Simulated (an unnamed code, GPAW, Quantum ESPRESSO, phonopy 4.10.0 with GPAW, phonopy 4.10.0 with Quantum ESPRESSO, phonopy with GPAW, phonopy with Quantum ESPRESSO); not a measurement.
**CaY3 (Pm-3m): modes at Γ in several programs**

Is this structure of CaY3 (Pm-3m) stable at the zone centre, and do the programs agree?

Program: Quantum ESPRESSO 7.5. Level of theory: DFT LDA, plane waves, GBRV ultrasoft pseudopotentials (first level). Results are calculated unless marked as measured.

Report form: the programs' logs are mostly left out.

The structure was built from a prototype and need not be the compound's stable phase.

## (1) The starting structure

Symmetry: Pm-3m, No. 221, cubic system. The conventional cell has a = 5.134 Å, b = 5.134 Å, c = 5.134 Å, α = 90.00°, β = 90.00°, γ = 90.00°. Nearest to Ca lie 12 Y at 3.63 Å. Nearest to Y lie 4 Ca at 3.63 Å and 8 Y at 3.63 Å. Farther neighbours are not listed.

As a file:

```cif
data_structure
_symmetry_space_group_name_H-M 'Pm-3m'
_symmetry_Int_Tables_number 221
_cell_length_a 5.1345
_cell_length_b 5.1345
_cell_length_c 5.1345
_cell_angle_alpha 90.000
_cell_angle_beta 90.000
_cell_angle_gamma 90.000
_cell_volume 135.36
loop_
_atom_site_label
_atom_site_type_symbol
_atom_site_symmetry_multiplicity
_atom_site_Wyckoff_symbol
_atom_site_fract_x
_atom_site_fract_y
_atom_site_fract_z
_atom_site_occupancy
Ca1 Ca 1 a 0.00000 0.00000 0.00000 1
Y1 Y 3 c 0.00000 0.50000 0.50000 1
```

## (2) A probe with smearing

A cheap run with smearing and empty bands tells whether the crystal has a gap, which sets the smearing width and the k meshes later on.

This step: DFT LDA, scalar-relativistic, plane waves, PAW; PAW set soft_1 (unnamed code).

Contents of input.yaml:

```yaml
crystal:
  lattice:
    - [5.13448373, 0.0, 0.0]
    - [0.0, 5.13448373, 0.0]
    - [0.0, 0.0, 5.13448373]
  atoms:
    - { symbol: Ca, position: [0.0, 0.0, 0.0] }
    - { symbol: "Y", position: [0.0, 0.5, 0.5] }
    - { symbol: "Y", position: [0.5, 0.0, 0.5] }
    - { symbol: "Y", position: [0.5, 0.5, 0.0] }
kpoints:
  mp_grid: { grid: [4, 4, 4] }
hamiltonian:
  xc: lda
  pseudopotentials: { kind: paw, paw: { folder: soft_1 }, xc_functional: pbe }
scf:
  occupations: { method: gaussian, width: 0.1 }
output:
  forces: true
  stress: true
  eigenvalues: true
```

On the command line:

```console
$ dft run input.yaml --threads 4 --pin off --max-ram 9216MiB --backend cpu --events-out ev --progress --plain --runs-dir out
```

Elapsed: 0.82 s, on 4 threads of Arm Neoverse V1, shared host; peak memory 0.37 GiB.

Worked out from the results:

- pressure: -3.029 GPa
- volume per atom: 33.84 Å³
- gap on the k-mesh: 0 eV

No gap opens on this mesh, so smearing is kept; the start stands at -3.0 GPa.

## (3) The level's own cell, Quantum ESPRESSO LDA

A level has its own equilibrium cell, which is sought here; levels that aren't relaxed below take the first one's cell. Plane waves with GBRV ultrasoft potentials: the basis doesn't move with the atoms and converges with the cutoff.

This step: DFT LDA, plane waves, GBRV ultrasoft pseudopotentials (Quantum ESPRESSO 7.5).

Contents of relax.py:

```python
import os
import numpy as np
from ase.io import read, write
from ase.calculators.espresso import Espresso, EspressoProfile
from ase.constraints import FixSymmetry
from ase.optimize import BFGS
from ase.filters import FrechetCellFilter

def calculator(label):
    return Espresso(profile=EspressoProfile(command='mpirun -n 4 pw.x -nk 4', pseudo_dir=os.path.abspath('pseudo')), directory=label,
                    pseudopotentials={'Ca': 'Ca.upf', 'Y': 'Y.upf'}, kpts=(8, 8, 8),
                    input_data=dict(ecutwfc=54.0, ecutrho=324.0, occupations='smearing', smearing='fd', degauss=0.00735, conv_thr=1e-10,
                                    mixing_beta=0.7, electron_maxstep=200, tprnfor=True, tstress=True, disk_io='none'))

atoms = read('POSCAR')
atoms.set_constraint(FixSymmetry(atoms, symprec=1e-3))
atoms.calc = calculator('relax')
opt = BFGS(FrechetCellFilter(atoms), trajectory='relax.traj')
if not opt.run(fmax=0.002, steps=80):
    raise RuntimeError('relaxation not converged')
print('cell', atoms.cell.cellpar().round(4), 'volume per atom', round(atoms.get_volume() / len(atoms), 4))
```

Contents of POSCAR:

```
Ca Y 
 1.0000000000000000
     5.1344837300000004    0.0000000000000000    0.0000000000000000
     0.0000000000000000    5.1344837300000004    0.0000000000000000
     0.0000000000000000    0.0000000000000000    5.1344837300000004
 Ca  Y  
   1   3
Direct
  0.0000000000000000  0.0000000000000000  0.0000000000000000
  0.0000000000000000  0.5000000000000000  0.5000000000000000
  0.5000000000000000  0.0000000000000000  0.5000000000000000
  0.5000000000000000  0.5000000000000000  0.0000000000000000
```

On the command line:

```console
$ python relax.py
```

The steps of the relaxation:

```tsv
step	energy less that of the first step (eV)	volume (Å³)
1	0.0000	135.36
2	-0.0165	134.44
3	-0.1208	122.27
4	-0.1215	123.02
5	-0.1215	122.98
```

```tsv
conventional cell, symmetrised	before	after	change
a (Å)	5.134	4.973	-3.1 %
b (Å)	5.134	4.973	-3.1 %
c (Å)	5.134	4.973	-3.1 %
volume (Å³/atom)	33.84	30.75	-9.1 %
```

The relaxed structure:

```
CELL_PARAMETERS angstrom
4.97292 0.00000 0.00000
0.00000 4.97292 0.00000
0.00000 0.00000 4.97292
ATOMIC_POSITIONS crystal
Ca 0.00000 0.00000 0.00000
Y 0.00000 0.50000 0.50000
Y 0.50000 0.00000 0.50000
Y 0.50000 0.50000 0.00000
```

Worked out from the results:

| Quantity | Value |
| --- | --- |
| volume per atom | 30.75 Å³ |

The cutoff is raised for this step, since the stress converges more slowly than the forces and a low one would shrink the cell.

## (4) Forces on displaced atoms, Quantum ESPRESSO LDA (own cell)

At the zone centre all cells move alike, so single atoms of the unit cell are moved, by 0.02 Å along the few directions that symmetry leaves unlike.

Contents of forces.py:

```python
import os
import numpy as np
from ase.io import read, write
from ase.calculators.espresso import Espresso, EspressoProfile
from glob import glob

def calculator(label):
    return Espresso(profile=EspressoProfile(command='mpirun -n 4 pw.x -nk 4', pseudo_dir=os.path.abspath('pseudo')), directory=label,
                    pseudopotentials={'Ca': 'Ca.upf', 'Y': 'Y.upf'}, kpts=(8, 8, 8),
                    input_data=dict(ecutwfc=40.0, ecutrho=240.0, occupations='smearing', smearing='fd', degauss=0.00735, conv_thr=1e-10,
                                    mixing_beta=0.7, electron_maxstep=200, tprnfor=True, tstress=False, disk_io='none'))

forces = []
for name in sorted(glob('POSCAR-*')):
    atoms = read(name, format='vasp')
    atoms.calc = calculator(name.replace('POSCAR', 'disp'))
    forces.append(atoms.get_forces())
    print(name, 'energy', round(atoms.get_potential_energy(), 6), 'eV  largest force', round(float(abs(forces[-1]).max()), 5), 'eV/A', flush=True)
np.save('forces.npy', np.array(forces))
```

Contents of POSCAR:

```
Ca Y 
 1.0000000000000000
     4.9729210000000004    0.0000000000000000    0.0000000000000000
     0.0000000000000000    4.9729210000000004    0.0000000000000000
     0.0000000000000000    0.0000000000000000    4.9729210000000004
 Ca  Y  
   1   3
Direct
  0.0000000000000000  0.0000000000000000  0.0000000000000000
  0.0000000000000000  0.5000000000000000  0.5000000000000000
  0.5000000000000000  0.0000000000000000  0.5000000000000000
  0.5000000000000000  0.5000000000000000  0.0000000000000000
```

Contents of displace.py:

```python
import phonopy
from phonopy.interface.calculator import read_crystal_structure, write_supercells_with_displacements

cell, info = read_crystal_structure('POSCAR', interface_mode='vasp')
ph = phonopy.Phonopy(cell, supercell_matrix=[1, 1, 1], primitive_matrix='P')
ph.generate_displacements(distance=0.02)
write_supercells_with_displacements('vasp', ph.supercell, ph.supercells_with_displacements)
ph.save('phonopy_disp.yaml')
print(len(ph.supercells_with_displacements), 'displaced supercells of', len(ph.supercell), 'atoms')
```

On the command line:

```console
$ python displace.py
$ python forces.py
```

The largest force components lie between 0.060 and 0.083 eV/Å. The forces are taken at 40 Ry, well under the cutoff of the relaxation, so they carry a larger basis error.

## (5) From forces to phonons, Quantum ESPRESSO LDA (own cell)

Forces over shifts give the constants, symmetry fills in the rest, and the drift of the forces is removed so that the acoustic modes vanish at Γ.

Contents of phonons.py:

```python
import numpy as np
import phonopy

ph = phonopy.load('phonopy_disp.yaml', produce_fc=False, is_nac=False)
f = np.load('forces.npy')
ph.forces = f - f.mean(axis=1, keepdims=True)
ph.produce_force_constants()
ph.symmetrize_force_constants()
ph.run_qpoints([[0, 0, 0]])
print('THz', np.round(ph.qpoints.frequencies[0], 3))
ph.set_irreps([0, 0, 0], degeneracy_tolerance=0.05)
ph.show_irreps()
```

On the command line:

```console
$ python phonons.py
```

Worked out from the results:

- highest optical zone-centre mode (no LO-TO term): 183.8 cm⁻¹
- lowest optical zone-centre mode: 122.8 cm⁻¹

No LO-TO term; unit eigenvectors of the mass-weighted matrix. The modes at Γ (shares of kinetic energy by element, %):

```tsv
mode	frequency (cm⁻¹)	symmetry	Ca %	Y %
1	0.0	T1u	13	87
2	0.0	T1u	13	87
3	0.0	T1u	13	87
4	122.8	T2u	0	100
5	122.8	T2u	0	100
6	122.8	T2u	0	100
7	135.0	T1u	8	92
8	135.0	T1u	8	92
9	135.0	T1u	8	92
10	183.8	T1u	79	21
11	183.8	T1u	79	21
12	183.8	T1u	79	21
```

Displacements in mode 5 (122.8 cm⁻¹), the largest set to 1:
```
Ca1  0.00  0.00  0.00
Y2   0.00  0.00  1.00
Y3  -0.12  0.00 -1.00
Y4   0.12  0.00  0.00
```

Displacements in mode 12 (183.8 cm⁻¹), the largest set to 1:
```
Ca1  0.00 -0.02  1.00
Y2   0.00  0.01 -0.24
Y3   0.00  0.00 -0.24
Y4   0.00  0.01  0.04
```

The lowest optical mode at Γ lies at 123 cm⁻¹.

## (6) The level's own cell, GPAW LDA

A level has its own equilibrium cell, which is sought here; levels that aren't relaxed below take the first one's cell. Plane waves don't move with the atoms and converge with the cutoff; the PAW setups add fixed atomic parts.

This step: DFT LDA, scalar-relativistic, plane waves, GPAW PAW setups (GPAW 26.7.0).

Contents of relax.py:

```python
import os
import numpy as np
from ase.io import read, write
from gpaw import GPAW, PW, FermiDirac
from ase.constraints import FixSymmetry
from ase.optimize import BFGS
from ase.filters import FrechetCellFilter

def calculator(label):
    return GPAW(mode=PW(650), xc='LDA', kpts={'size': (8, 8, 8), 'gamma': True}, occupations=FermiDirac(0.1),
                convergence={'forces': 1e-4, 'density': 1e-7}, maxiter=200, txt=label + '.txt')

atoms = read('POSCAR')
atoms.set_constraint(FixSymmetry(atoms, symprec=1e-3))
atoms.calc = calculator('relax')
opt = BFGS(FrechetCellFilter(atoms), trajectory='relax.traj')
if not opt.run(fmax=0.002, steps=80):
    raise RuntimeError('relaxation not converged')
print('cell', atoms.cell.cellpar().round(4), 'volume per atom', round(atoms.get_volume() / len(atoms), 4))
```

POSCAR is that of step 4.

On the command line:

```console
$ mpirun -n 4 gpaw python relax.py
```

Little changed from the start: no atom moved by 0.005 Å and no cell edge by 0.1 %.

Worked out from the results:

```
volume per atom : 30.83 Å³
```

Its volume is 0.3 % above that of the first level. The cutoff is raised for this step, since the stress converges more slowly than the forces and a low one would shrink the cell.

## (7) Displaced cells, GPAW LDA (own cell)

Contents of forces.py:

```python
import os
import numpy as np
from ase.io import read, write
from gpaw import GPAW, PW, FermiDirac
from glob import glob
from ase.parallel import parprint, world

def calculator(label):
    return GPAW(mode=PW(500), xc='LDA', kpts={'size': (8, 8, 8), 'gamma': True}, occupations=FermiDirac(0.1),
                convergence={'forces': 1e-4, 'density': 1e-7}, maxiter=200, txt=label + '.txt')

forces = []
for name in sorted(glob('POSCAR-*')):
    atoms = read(name, format='vasp')
    atoms.calc = calculator(name.replace('POSCAR', 'disp'))
    forces.append(atoms.get_forces())
    parprint(name, 'energy', round(atoms.get_potential_energy(), 6), 'eV  largest force', round(float(abs(forces[-1]).max()), 5), 'eV/A', flush=True)
if world.rank == 0:
    np.save('forces.npy', np.array(forces))
```

Contents of POSCAR:

```
Ca Y 
 1.0000000000000000
     4.9776609000000001    0.0000000000000000    0.0000000000000000
     0.0000000000000000    4.9776609000000001    0.0000000000000000
     0.0000000000000000    0.0000000000000000    4.9776609000000001
 Ca  Y  
   1   3
Direct
  0.0000000000000000  0.0000000000000000  0.0000000000000000
  0.0000000000000000  0.5000000000000000  0.5000000000000000
  0.5000000000000000  0.0000000000000000  0.5000000000000000
  0.5000000000000000  0.5000000000000000  0.0000000000000000
```

displace.py is that of step 4.

On the command line:

```console
$ python displace.py
$ mpirun -n 4 gpaw python forces.py
```

Worked out from the results:

```yaml
net_force_left_over_by_displaced_cell: 0, 0 eV/Å
```

The largest force components lie between 0.060 and 0.083 eV/Å.

## (8) From forces to phonons, GPAW LDA (own cell)

phonons.py is that of step 5.

On the command line:

```console
$ python phonons.py
```

Worked out from the results:

```
lowest optical zone-centre mode : 122.7 cm⁻¹
```

No LO-TO term; unit eigenvectors of the mass-weighted matrix. Modes at Γ, with each element's share of the kinetic energy:

```tsv
mode	frequency (cm⁻¹)	symmetry	Ca %	Y %
1	0.0	T1u	13	87
2	0.0	T1u	13	87
3	0.0	T1u	13	87
4	122.7	T2u	0	100
5	122.7	T2u	0	100
6	122.7	T2u	0	100
7	134.1	T1u	8	92
8	134.1	T1u	8	92
9	134.1	T1u	8	92
10	183.8	T1u	79	21
11	183.8	T1u	79	21
12	183.8	T1u	79	21
```

The highest optical mode goes from 183.8 cm⁻¹ in the first level to 183.8 cm⁻¹, in a cell 0.3 % larger.

## (9) The two compared: Quantum ESPRESSO LDA GBRV ultrasoft 40 (own cell) and GPAW LDA 500 (own cell)

Modes are matched by rank at each shared wavevector, so modes of unlike symmetry can be paired where their order differs.

Numbers from this step:

| Item | Value |
| --- | --- |
| root-mean-square difference | 0.52 cm⁻¹ |
| largest difference | 0.89 cm⁻¹ |

Mode numbers are those of the first run; the acoustic modes at Γ are left out. Frequencies side by side, by row:

```tsv
q (reciprocal lattice)	mode	Quantum ESPRESSO LDA GBRV ultrasoft 40 (own cell) (cm⁻¹)	GPAW LDA 500 (own cell) (cm⁻¹)
0 0 0	4	122.8	122.7
0 0 0	5	122.8	122.7
0 0 0	6	122.8	122.7
0 0 0	7	135	134.1
0 0 0	8	135	134.1
0 0 0	9	135	134.1
0 0 0	10	183.8	183.8
0 0 0	11	183.8	183.8
0 0 0	12	183.8	183.8
```

The largest difference on the solved modes is 0.89 cm⁻¹, 0.48 % of the first level's highest frequency.

## (10) Displaced cells, GPAW LDA dzp

Atomic orbitals (dzp) on a grid make a smaller and less complete basis than plane waves.

This step: DFT LDA, scalar-relativistic, numerical atomic orbitals (dzp), GPAW PAW setups (GPAW 26.7.0).

Edit forces.py of step 7 so:

```diff
@@ -3,3 +3,3 @@
 from ase.io import read, write
-from gpaw import GPAW, PW, FermiDirac
+from gpaw import GPAW, FermiDirac
 from glob import glob
@@ -8,4 +8,4 @@
 def calculator(label):
-    return GPAW(mode=PW(500), xc='LDA', kpts={'size': (8, 8, 8), 'gamma': True}, occupations=FermiDirac(0.1),
-                convergence={'forces': 1e-4, 'density': 1e-7}, maxiter=200, txt=label + '.txt')
+    return GPAW(mode='lcao', basis='dzp', h=0.14, xc='LDA', kpts={'size': (8, 8, 8), 'gamma': True},
+                occupations=FermiDirac(0.1), convergence={'density': 1e-7}, maxiter=200, txt=label + '.txt')
```

Contents of POSCAR:

```
Ca Y 
 1.0000000000000000
     4.9729210000000004    0.0000000000000000    0.0000000000000000
     0.0000000000000000    4.9729210000000004    0.0000000000000000
     0.0000000000000000    0.0000000000000000    4.9729210000000004
 Ca  Y  
   1   3
Direct
  0.0000000000000000  0.0000000000000000  0.0000000000000000
  0.0000000000000000  0.5000000000000000  0.5000000000000000
  0.5000000000000000  0.0000000000000000  0.5000000000000000
  0.5000000000000000  0.5000000000000000  0.0000000000000000
```

displace.py is that of step 7.

On the command line:

```console
$ python displace.py
$ mpirun -n 4 gpaw python forces.py
```

The run was cut off at its time limit.

The time allotted to this level ran out, so this level gives no phonons.

## (11) The ladder

Results are set side by side.

Optical modes at the zone centre, no LO-TO term. Levels:

```tsv
level	volume (Å³/atom)	highest (cm⁻¹)	median (cm⁻¹)	lowest optical (cm⁻¹)	imaginary modes
Quantum ESPRESSO LDA GBRV ultrasoft 40 (own cell)	30.75	183.8	135	122.8	0
GPAW LDA 500 (own cell)	30.83	183.8	134.1	122.7	0
```

The highest mode spans 183.8 to 183.8 cm⁻¹ over the rows.

## (12) Outcome

| Item | Value |
| --- | --- |
| space group after relaxation | Pm-3m |
| highest and lowest optical mode, Quantum ESPRESSO LDA GBRV ultrasoft 40 (own cell) | 184 and 123 cm⁻¹ |
| highest and lowest optical mode, GPAW LDA 500 (own cell) | 184 and 123 cm⁻¹ |
| highest optical zone-centre mode (no LO-TO term) (first level) | 183.8 cm⁻¹ |

In words: With Quantum ESPRESSO LDA the optical modes of CaY3 at the zone centre run from 123 to 184 cm⁻¹, so it is stable at Γ. Each in its own relaxed cell, GPAW LDA 500 misses Quantum ESPRESSO LDA GBRV ultrasoft 40 by 0.28 % of its highest frequency (root mean square). Where modes are paired by rank, a crossing of modes can hide larger changes than these shares show. No phonons were obtained from GPAW LDA dzp. No row of the table has an imaginary mode at the zone centre; other wavevectors were not solved. These are harmonic frequencies at zero temperature: anharmonic shifts and linewidths and thermal expansion are left out. In a metal the frequencies hang on the k mesh and the smearing, most of all near Kohn anomalies. The runs are without spin polarisation, although the cell has an odd electron count or an open d or f shell, so a magnetic state was not tested. The unnamed code's run uses PAW files made for PBE under another functional. The structure is a hypothetical one, built on a prototype. The electrons are smeared by 0.1 eV in the forces, which acts like an electron temperature; in a metal or semimetal, modes can move by several per cent with it and with the k mesh.

[Host names and launcher messages were left out of these logs when they were recorded.]

[Logs are printed without paths, hosts, clocks, repeated set-up lines and the standing remarks that a program may print on its own settings, such as how far it seeks lower states.]

[Hosts, paths, dates, database ids (printed as entryN), source tags and the programs' standing remarks are cut or masked in the printed files.]
